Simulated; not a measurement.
# Thickness series of a Hf/SiC/Hf junction, part 4 of 7

Aim: the conductance of Hf/SiC/Hf junctions as the barrier thickens. Both electrodes are Hf hcp(0001); the barrier is SiC zinc blende(111) (whole bilayers). In the first transport cell, after relaxation, the nearest pair of electrode and barrier is Hf–C at 2.18 Å, along the normal, at the lower face and Hf–Si at 2.86 Å, along the normal, at the upper one. All share a net of side 3.2 Å, which strains the lower electrode by +0.0 % and the barrier by +3.3 %, against typed lattice constants near PBE's. The first steps treat the bulk electrodes alone.

PBE DFT, plane waves, PAW files (the session's first sound run).

So far, transmission at the Fermi level (a spin, zone mean): step 4 (T(E) of the junction) 0.0529. Also channels of the lower lead: step 4 0.708.

### Step 5. Conductance on a fine mesh, atomic planes in the barrier 4, gap between the electrodes 8.15 Å

Level of this step: PBE DFT, plane waves, PAW files; ballistic transmission by layer matching between semi-infinite leads.

System of this step: Hf/SiC/Hf. The cell holds 26 atoms: 22 Hf, 2 C and 2 Si. Cell: a = 3.200 Å, b = 3.200 Å, c = 72.913 Å, α = 90.0°, β = 90.0°, γ = 120.0°. Regions: left electrode, 11 atoms (11 Hf); barrier, 4 atoms (2 C and 2 Si); right electrode, 11 atoms (11 Hf). Vacuum lies along c.

The conductance needs T(E) within ten thermal energies of the Fermi level, on steps under 1.5 kT, and a finer mesh (30×30), since the current can rest on few wavevectors.

The input, input.yaml:

```yaml
crystal:
  lattice:
    - [3.2, 0.0, 0.0]
    - [-1.6, 2.7712812921, 0.0]
    - [0.0, 0.0, 72.9125281116]
  atoms:
    - { symbol: Hf, position: [0.33333333, 0.66666667, 0.096005449] }
    - { symbol: Hf, position: [0.0, 0.0, 0.1308319686] }
    - { symbol: Hf, position: [0.33333333, 0.66666667, 0.1656584882] }
    - { symbol: Hf, position: [0.0, 0.0, 0.2004850078] }
    - { symbol: Hf, position: [0.33333333, 0.66666667, 0.2353115274] }
    - { symbol: Hf, position: [0.0, 0.0, 0.270138047] }
    - { symbol: Hf, position: [0.33333333, 0.66666667, 0.3049645666] }
    - { symbol: Hf, position: [0.0, 0.0, 0.3397910862] }
    - { symbol: Hf, position: [0.33333333, 0.66666667, 0.3746176058] }
    - { symbol: Hf, position: [0.0, 0.0, 0.4094441254] }
    - { symbol: Hf, position: [0.33333333, 0.66666667, 0.4447531641] }
    - { symbol: C, position: [0.33333333, 0.66666667, 0.4746147233] }
    - { symbol: Si, position: [0.66666667, 0.33333333, 0.4823941786] }
    - { symbol: C, position: [0.66666667, 0.33333333, 0.5086785204] }
    - { symbol: Si, position: [0.0, 0.0, 0.517305299] }
    - { symbol: Hf, position: [0.0, 0.0, 0.5565929073] }
    - { symbol: Hf, position: [0.66666667, 0.33333333, 0.5905558746] }
    - { symbol: Hf, position: [0.0, 0.0, 0.6253823942] }
    - { symbol: Hf, position: [0.66666667, 0.33333333, 0.6602089138] }
    - { symbol: Hf, position: [0.0, 0.0, 0.6950354334] }
    - { symbol: Hf, position: [0.66666667, 0.33333333, 0.729861953] }
    - { symbol: Hf, position: [0.0, 0.0, 0.7646884726] }
    - { symbol: Hf, position: [0.66666667, 0.33333333, 0.7995149922] }
    - { symbol: Hf, position: [0.0, 0.0, 0.8343415118] }
    - { symbol: Hf, position: [0.66666667, 0.33333333, 0.8691680314] }
    - { symbol: Hf, position: [0.0, 0.0, 0.903994551] }
kpoints:
  mp_grid: { grid: [12, 12, 1] }
scf:
  occupations: { method: fermi_dirac, width: 0.1 }
  max_iter: 150
hamiltonian:
  xc: pbe
output:
  transmission:
    kmesh: [30, 30]
    e_range: [-0.26, 0.27]
    de: 0.0375
    leads: [[4, 6], [20, 22]]
```

On the command line:

```bash
$ dft run input.yaml --threads 4 --pin off --max-ram 12288MiB --backend cpu --events-out ev --progress --plain --runs-dir out
```

Numbers of over 12 decimals in the logs are rounded to 6 here.

The log of the run:

```text
[...]
Crystal: 26 atoms, lattice volume = 646.596 Å³
Basis set: ecut = 420 eV, 12783 PW (Γ)
Bands: 353, of which v1, the nominal top of the filled ones, is band 294 counted from 1 (293 counted from 0)
Symmetry: 6 space group operations
[...]
k-points: 19 of 144 (time reversal used)
[...]
SCF iter   1: F=—  HF=-347641.523168 eV  |F-HF|=—  |Δ(HF+E_count)|=         —  Δρ=1.31e-2  dr2=1.84e2  ethr=1.77e-3  ⟨swp⟩=5.6  Hψ=22142  notcnv=0  defer=165
[...]
SCF iter  11: F=-347640.567924 eV  HF=-347640.567924 eV  |F-HF|=2.91e-10  |Δ(HF+E_count)|=   5.59e-9  Δρ=7.10e-7  dr2=4.43e-9  ethr=1.70e-11  ⟨swp⟩=15.5  Hψ=27302  notcnv=0
SCF 1 converged in 11 iterations: F = -347640.567924 eV  dr2 = 4.43e-9
[...]
transmission: 491 of 4823 steps passed
transmission: 968 of 4823 steps passed
[...]
transmission: 4823 of 4823 steps passed
SCF converged after 11 iterations
Free energy (F): -347640.567924 eV
[...]
Internal energy: -347639.787227 eV  (E = F + TS)
E sigma→0 (E₀):  -347640.177576 eV
Entropy (-TS):   -0.780697 eV (-30.027 meV/atom)
Fermi energy:    15.106569 eV
[...]
--- Band table (eV; the first three rows and the last of 19) ---
  k-point 0: bands = [... 290 lower, 16.1041, 16.1041, 16.1111, 16.1111, 16.1137, 16.1137, 16.1191, 16.1191, ... 55 higher]
  k-point 1: bands = [... 290 lower, 15.8052, 15.8204, 15.8282, 15.8599, 15.8618, 15.9156, 15.9212, 15.9734, ... 55 higher]
  k-point 2: bands = [... 290 lower, 15.2074, 15.2994, 15.3181, 15.4162, 15.4180, 15.5582, 15.6249, 15.6865, ... 55 higher]
  k-point 18: bands = [... 290 lower, 14.0785, 14.7376, 14.8137, 14.9322, 14.9324, 14.9693, 14.9714, 14.9854, ... 55 higher]
--- Transmission ---
  basis      : 85 plane waves across, 53 finite elements along
  points     : 91, standing for a mesh of 30 x 30
  filling    : by the input's occupations and mesh, since the crystals that have channels conduct as metals do. If one of these is a semiconductor, that mesh has misplaced its level
[...]
filled         : 23.7 meV under the level at which it is neutral
    channels       : 6.733333e-1 a spin
    conductance    : 5.8245e14 S/m² at 300 K; may be off by some 0.0 % by where its bands' edges are placed, 7.5 % from the k-mesh, 1.7 % from the distance to neutral
    slowest decay  : 0.0562 /Å at (0.2000, 0.0000)
[...]
filled         : 24.6 meV under the level at which it is neutral
    channels       : 6.733333e-1 a spin
[...]
slowest decay  : 0.0554 /Å at (0.2000, 0.0000)
  junction   : crystal 0 to crystal 1, 19.12 to 50.11 Å
    transmission   : 1.551996e-1 a spin
    conductance    : 1.3345e14 S/m² at 300 K (1.4539e14 on every other point, 1.3405e14 on every other energy)
    error estimate : 0.5 % from the energy spacing and 1.6 % from band edges of the leads and from resonances (wavevectors taken as independent; lower de), 10.3 % from the k-mesh, 75.4 % from the steps of its leads' Hamiltonians or their offsets (lay more layers), 5.1 % from the distance to neutral
    resistance     : 5.7794e-3 Ω µm² beyond half of each lead's own
```

Wall time 8.7 min (4 threads of Arm Neoverse V1, shared host); peak memory 5.8 GiB.

Numbers from this step:

```yaml
free_energy: -347640.5679 eV
fermi_energy: 15.11 eV
transmission_at_the_fermi_level_a_spin_zone_mean: 0.1552
channels_of_the_lower_lead: 0.6733
channels_of_the_upper_lead: 0.6733
ballistic_conductance_of_the_lower_lead: 5.82e14 S/m²
potential_step_in_the_upper_lead: 25.1 meV
ballistic_conductance_of_the_upper_lead: 5.83e14 S/m²
junction_conductance: 1.33e14 S/m²
error_estimates_by_source_in_the_log_s_order: 0.5, 1.6, 10.3, 75.4, 5.1 %
resistance_area_product_beyond_the_leads: 0.005779 Ω um²
```

One spin. Table of transmission, zone mean by energy, zero at the Fermi level:

```csv
energy (eV),"transmission, zone mean"
-0.260,0.131
-0.223,0.125
-0.185,0.130
-0.147,0.122
-0.110,0.116
-0.072,0.121
-0.035,0.142
0.003,0.155
0.040,0.171
0.077,0.174
0.115,0.167
0.152,0.165
0.190,0.172
0.228,0.189
0.265,0.212
```

One spin. The open channels, zone mean by energy, zero at the Fermi level:

```csv
energy (eV),lower lead,upper lead
-0.260,0.513,0.513
-0.223,0.533,0.52
-0.185,0.618,0.618
-0.147,0.618,0.618
-0.110,0.644,0.644
-0.072,0.624,0.624
-0.035,0.64,0.64
0.003,0.673,0.673
0.040,0.68,0.68
0.077,0.707,0.707
0.115,0.72,0.72
0.152,0.792,0.793
0.190,0.873,0.887
0.228,0.967,0.967
0.265,1.04,1.04
```

Transmission over k1 and k2. At 0.0025 eV from the Fermi level.

Ten even steps from '0' (0.000) to '9' (0.832), each cell a mean:
```
000000034300000000002488853000
000000000000000000002678686410
000000000000000000002566885651
200000000000000000000488838876
620000000000000000000488696869
750000000000000000000057876778
320000000011111000000002224443
000000000204766401000000000000
000000000209766782200000000000
000000000209643358510000000000
000000000007742225850000000000
000000000010774324690200000000
000000000001148655790200000000
000000000000022688970200000000
223431110000001001110100000001
677666763000000000100000000005
786959787300000000000000000003
377885788400000000000000000000
026766867510000000000000000000
002569696620000000000000000000
000146778520000000000222000000
000001677400000000000466300000
```
Columns: k1 (b1) from -0.5 to 0.467; rows upwards: k2 (b2) from -0.5 to 0.467.

G = 1.3e14 S/m² (1/G = 0.00749 Ω µm²). The largest error estimate is 75 %, from the leads' potential steps. In the worse lead the potential repeats within 87 meV, which the program flags as too much for a lead, so G carries that doubt. By hand, Landauer's formula with T at one energy: G = (e²/h) ΣT / A = 3.874e-5 S × 0.310 / 8.868 Å² = 1.4e14 S/m², with T summed over both spins. The printed value averages T over the Fermi window and is 0.98 times this.

### Step 6. Conductance, 28 atoms

System of this step: Hf/SiC/Hf. The cell holds 28 atoms: 22 Hf, 3 C and 3 Si. Its edges and angles: a = 3.200 Å, b = 3.200 Å, c = 75.420 Å, α = 90.0°, β = 90.0°, γ = 120.0°. Regions: left electrode, 11 atoms (11 Hf); barrier, 6 atoms (3 C and 3 Si); right electrode, 11 atoms (11 Hf). Vacuum lies along c.

Barrier layers are added or taken out in the middle, and the relaxed faces stay.

The input, input.yaml:

```yaml
crystal:
  lattice:
    - [3.2, 0.0, 0.0]
    - [-1.6, 2.7712812921, 0.0]
    - [0.0, 0.0, 75.4199529502]
  atoms:
    - { symbol: Hf, position: [0.33333333, 0.66666667, 0.0928136352] }
    - { symbol: Hf, position: [0.0, 0.0, 0.1264823063] }
    - { symbol: Hf, position: [0.33333333, 0.66666667, 0.1601509774] }
    - { symbol: Hf, position: [0.0, 0.0, 0.1938196484] }
    - { symbol: Hf, position: [0.33333333, 0.66666667, 0.2274883195] }
    - { symbol: Hf, position: [0.0, 0.0, 0.2611569906] }
    - { symbol: Hf, position: [0.33333333, 0.66666667, 0.2948256617] }
    - { symbol: Hf, position: [0.0, 0.0, 0.3284943328] }
    - { symbol: Hf, position: [0.33333333, 0.66666667, 0.3621630039] }
    - { symbol: Hf, position: [0.0, 0.0, 0.3958316749] }
    - { symbol: Hf, position: [0.33333333, 0.66666667, 0.4299668233] }
    - { symbol: C, position: [0.33333333, 0.66666667, 0.4588355999] }
    - { symbol: Si, position: [0.66666667, 0.33333333, 0.466356418] }
    - { symbol: C, position: [0.66666667, 0.33333333, 0.491766906] }
    - { symbol: Si, position: [0.0, 0.0, 0.4997777824] }
    - { symbol: C, position: [0.0, 0.0, 0.5250130795] }
    - { symbol: Si, position: [0.33333333, 0.66666667, 0.5333530507] }
    - { symbol: Hf, position: [0.33333333, 0.66666667, 0.5713344964] }
    - { symbol: Hf, position: [0.0, 0.0, 0.6041683251] }
    - { symbol: Hf, position: [0.33333333, 0.66666667, 0.6378369961] }
    - { symbol: Hf, position: [0.0, 0.0, 0.6715056672] }
    - { symbol: Hf, position: [0.33333333, 0.66666667, 0.7051743383] }
    - { symbol: Hf, position: [0.0, 0.0, 0.7388430094] }
    - { symbol: Hf, position: [0.33333333, 0.66666667, 0.7725116805] }
    - { symbol: Hf, position: [0.0, 0.0, 0.8061803516] }
    - { symbol: Hf, position: [0.33333333, 0.66666667, 0.8398490226] }
    - { symbol: Hf, position: [0.0, 0.0, 0.8735176937] }
    - { symbol: Hf, position: [0.33333333, 0.66666667, 0.9071863648] }
kpoints:
  mp_grid: { grid: [12, 12, 1] }
scf:
  occupations: { method: fermi_dirac, width: 0.1 }
  max_iter: 150
hamiltonian:
  xc: pbe
output:
  transmission:
    kmesh: [30, 30]
    e_range: [-0.26, 0.27]
    de: 0.0375
    leads: [[4, 6], [22, 24]]
```

The log of the run:

```text
[...]
Crystal: 28 atoms, lattice volume = 668.832 Å³
Basis set: ecut = 420 eV, 13273 PW (Γ)
Bands: 358, of which v1, the nominal top of the filled ones, is band 298 counted from 1 (297 counted from 0)
Symmetry: 6 space group operations
[...]
k-points: 19 of 144 (time reversal used)
[...]
SCF iter   1: F=—  HF=-348528.504769 eV  |F-HF|=—  |Δ(HF+E_count)|=         —  Δρ=1.29e-2  dr2=1.87e2  ethr=1.77e-3  ⟨swp⟩=5.7  Hψ=23252  notcnv=0  defer=173
[...]
SCF iter  10: F=-348527.580622 eV  HF=-348527.580622 eV  |F-HF|=3.40e-8  |Δ(HF+E_count)|=   3.99e-8  Δρ=1.60e-6  dr2=3.83e-8  ethr=1.68e-11  ⟨swp⟩=14.6  Hψ=31497  notcnv=0
SCF 1 converged in 10 iterations: F = -348527.580622 eV  dr2 = 3.83e-8
[...]
transmission: 518 of 5096 steps passed
transmission: 1022 of 5096 steps passed
[...]
transmission: 5096 of 5096 steps passed
SCF converged after 10 iterations
Free energy (F): -348527.580622 eV
[...]
Internal energy: -348526.799600 eV  (E = F + TS)
E sigma→0 (E₀):  -348527.190111 eV
Entropy (-TS):   -0.781022 eV (-27.894 meV/atom)
Fermi energy:    14.914789 eV
[...]
--- Band table (eV; the first three rows and the last of 19) ---
  k-point 0: bands = [... 294 lower, 15.9111, 15.9111, 15.9193, 15.9193, 15.9216, 15.9216, 15.9277, 15.9277, ... 56 higher]
  k-point 1: bands = [... 294 lower, 15.6136, 15.6276, 15.6369, 15.6671, 15.6682, 15.7221, 15.7280, 15.7809, ... 56 higher]
  k-point 2: bands = [... 294 lower, 15.0132, 15.1033, 15.1215, 15.2244, 15.2251, 15.3588, 15.4286, 15.4952, ... 56 higher]
  k-point 18: bands = [... 294 lower, 13.8867, 14.5598, 14.7378, 14.7405, 14.7448, 14.7810, 14.7883, 14.7944, ... 56 higher]
--- Transmission ---
  basis      : 85 plane waves across, 56 finite elements along
  points     : 91, standing for a mesh of 30 x 30
[...]
filled         : 23.8 meV under the level at which it is neutral
    channels       : 6.733333e-1 a spin
[...]
slowest decay  : 0.0561 /Å at (0.2000, 0.0000)
[...]
filled         : 24.6 meV under the level at which it is neutral
    channels       : 6.733333e-1 a spin
[...]
slowest decay  : 0.0555 /Å at (0.2000, 0.0000)
  junction   : crystal 0 to crystal 1, 19.12 to 52.61 Å
    transmission   : 7.343072e-2 a spin
[...]
resistance     : 1.3370e-2 Ω µm² beyond half of each lead's own
```

Wall time 9 min (4 threads); peak memory 6.1 GiB; 34 min of CPU time.

This step gave:

* free energy: -348527.5806 eV
* Fermi energy: 14.91 eV
* transmission at the Fermi level (a spin, zone mean): 0.07343
* potential step in the upper lead: 25.6 meV
* junction conductance: 6.63e13 S/m²
* error estimates by source, in the log's order: 0.6, 10.8, 15.3, 100.6, 12.7 %
* resistance-area product beyond the leads: 0.01337 Ω um²

One spin. Table of transmission, zone mean by energy, zero at the Fermi level:

```csv
energy (eV),"transmission, zone mean"
-0.260,0.0625
-0.223,0.0634
-0.185,0.0749
-0.147,0.0670
-0.110,0.0605
-0.072,0.0544
-0.035,0.0595
0.003,0.0734
0.040,0.0929
0.077,0.116
0.115,0.111
0.152,0.0999
0.190,0.0982
0.228,0.107
0.265,0.108
```

One spin. The open channels, zone mean by energy, zero at the Fermi level:

(Unchanged from step 5.)

Transmission over k1 and k2. At 0.0025 eV from the Fermi level.

Ten even steps from '0' (0.000) to '9' (0.786), each cell a mean:
```
000000048400000000000122210000
000000000000000000000233332100
000000000000000000000133654310
000000000000000000000123556321
230000000000000000000422345422
290000000000000000000083123321
030000000000000000000003001111
000000000002434200000000000000
000000000006433351000000000000
000000000006321234300000000000
000000000004421112420000000000
000000000000442112360000000000
000000000000025333460000000000
000000000000001354530000000000
001100010000000000000000000001
212222146000000000000000000009
222344224400000000000000000005
012465522100000000000000000000
002345633100000000000000000000
000133433200000000000000000000
000012222100000000000252000000
000000122100000000000253000000
```
Columns: k1 (b1) from -0.5 to 0.467; rows upwards: k2 (b2) from -0.5 to 0.467.

G = 6.6e13 S/m² (1/G = 0.0151 Ω µm²), 0.50 times the step before of this kind. The largest error estimate is 101 %, from the leads' potential steps. In the worse lead the potential repeats within 87 meV, which the program flags as too much for a lead, so G carries that doubt.

### Step 7. Conductance on a fine mesh, atomic planes in the barrier 8, gap between the electrodes 13.17 Å

System of this step: Hf/SiC/Hf. The cell holds 30 atoms: 22 Hf, 4 C and 4 Si. Its edges and angles: a = 3.200 Å, b = 3.200 Å, c = 77.927 Å, α = 90.0°, β = 90.0°, γ = 120.0°. Regions: left electrode, 11 atoms (11 Hf); barrier, 8 atoms (4 C and 4 Si); right electrode, 11 atoms (11 Hf). Vacuum lies along c.

Barrier layers are added or taken out in the middle, and the relaxed faces stay.

The input, input.yaml:

```yaml
crystal:
  lattice:
    - [3.2, 0.0, 0.0]
    - [-1.6, 2.7712812921, 0.0]
    - [0.0, 0.0, 77.9273777889]
  atoms:
    - { symbol: Hf, position: [0.33333333, 0.66666667, 0.0898272237] }
    - { symbol: Hf, position: [0.0, 0.0, 0.1224125572] }
    - { symbol: Hf, position: [0.33333333, 0.66666667, 0.1549978906] }
    - { symbol: Hf, position: [0.0, 0.0, 0.187583224] }
    - { symbol: Hf, position: [0.33333333, 0.66666667, 0.2201685575] }
    - { symbol: Hf, position: [0.0, 0.0, 0.2527538909] }
    - { symbol: Hf, position: [0.33333333, 0.66666667, 0.2853392243] }
    - { symbol: Hf, position: [0.0, 0.0, 0.3179245578] }
    - { symbol: Hf, position: [0.33333333, 0.66666667, 0.3505098912] }
    - { symbol: Hf, position: [0.0, 0.0, 0.3830952247] }
    - { symbol: Hf, position: [0.33333333, 0.66666667, 0.4161320258] }
    - { symbol: C, position: [0.33333333, 0.66666667, 0.4440719082] }
    - { symbol: Si, position: [0.66666667, 0.33333333, 0.4513507333] }
    - { symbol: C, position: [0.66666667, 0.33333333, 0.4759436025] }
    - { symbol: Si, position: [0.0, 0.0, 0.4836967174] }
    - { symbol: C, position: [0.0, 0.0, 0.5081200327] }
    - { symbol: Si, position: [0.33333333, 0.66666667, 0.5158731477] }
    - { symbol: C, position: [0.33333333, 0.66666667, 0.540296463] }
    - { symbol: Si, position: [0.66666667, 0.33333333, 0.5483680838] }
    - { symbol: Hf, position: [0.66666667, 0.33333333, 0.5851274221] }
    - { symbol: Hf, position: [0.33333333, 0.66666667, 0.6169047753] }
    - { symbol: Hf, position: [0.66666667, 0.33333333, 0.6494901088] }
    - { symbol: Hf, position: [0.33333333, 0.66666667, 0.6820754422] }
    - { symbol: Hf, position: [0.66666667, 0.33333333, 0.7146607757] }
    - { symbol: Hf, position: [0.33333333, 0.66666667, 0.7472461091] }
    - { symbol: Hf, position: [0.66666667, 0.33333333, 0.7798314425] }
    - { symbol: Hf, position: [0.33333333, 0.66666667, 0.812416776] }
    - { symbol: Hf, position: [0.66666667, 0.33333333, 0.8450021094] }
    - { symbol: Hf, position: [0.33333333, 0.66666667, 0.8775874428] }
    - { symbol: Hf, position: [0.66666667, 0.33333333, 0.9101727763] }
kpoints:
  mp_grid: { grid: [12, 12, 1] }
scf:
  occupations: { method: fermi_dirac, width: 0.1 }
  max_iter: 150
hamiltonian:
  xc: pbe
output:
  transmission:
    kmesh: [30, 30]
    e_range: [-0.26, 0.27]
    de: 0.0375
    leads: [[4, 6], [24, 26]]
```

The log of the run:

```text
[...]
Crystal: 30 atoms, lattice volume = 691.068 Å³
Basis set: ecut = 420 eV, 13665 PW (Γ)
Bands: 363, of which v1, the nominal top of the filled ones, is band 302 counted from 1 (301 counted from 0)
Symmetry: 6 space group operations
[...]
k-points: 19 of 144 (time reversal used)
[...]
channels       : 6.733333e-1 a spin
[...]
slowest decay  : 0.0551 /Å at (0.2000, 0.0000)
[...]
filled         : 24.7 meV under the level at which it is neutral
    channels       : 6.733333e-1 a spin
[...]
slowest decay  : 0.0554 /Å at (0.2000, 0.0000)
  junction   : crystal 0 to crystal 1, 20.27 to 56.26 Å
    transmission   : 1.788185e-2 a spin
[...]
resistance     : 6.3882e-2 Ω µm² beyond half of each lead's own
[key lines of the parts left out:]
SCF converged after 11 iterations
Free energy (F): -349414.651838 eV
Fermi energy:    14.735623 eV
```

It took 10 min on 4 threads; peak memory 6.3 GiB.

G = 1.5e13 S/m² (1/G = 0.0656 Ω µm²), 0.23 times the step before of this kind. The largest error estimate is 54 %, from the leads' potential steps. In the worse lead the potential repeats within 32 meV, which the program flags as too much for a lead, so G carries that doubt.

(Part 4 of 7 ends here.)

[Logs are printed without paths, hosts, clocks, repeated set-up lines and the standing remarks that a program may print on its own settings, such as how far it seeks lower states.]

[Hosts, paths, dates, database ids (printed as entryN), source tags and the programs' standing remarks are cut or masked in the printed files.]
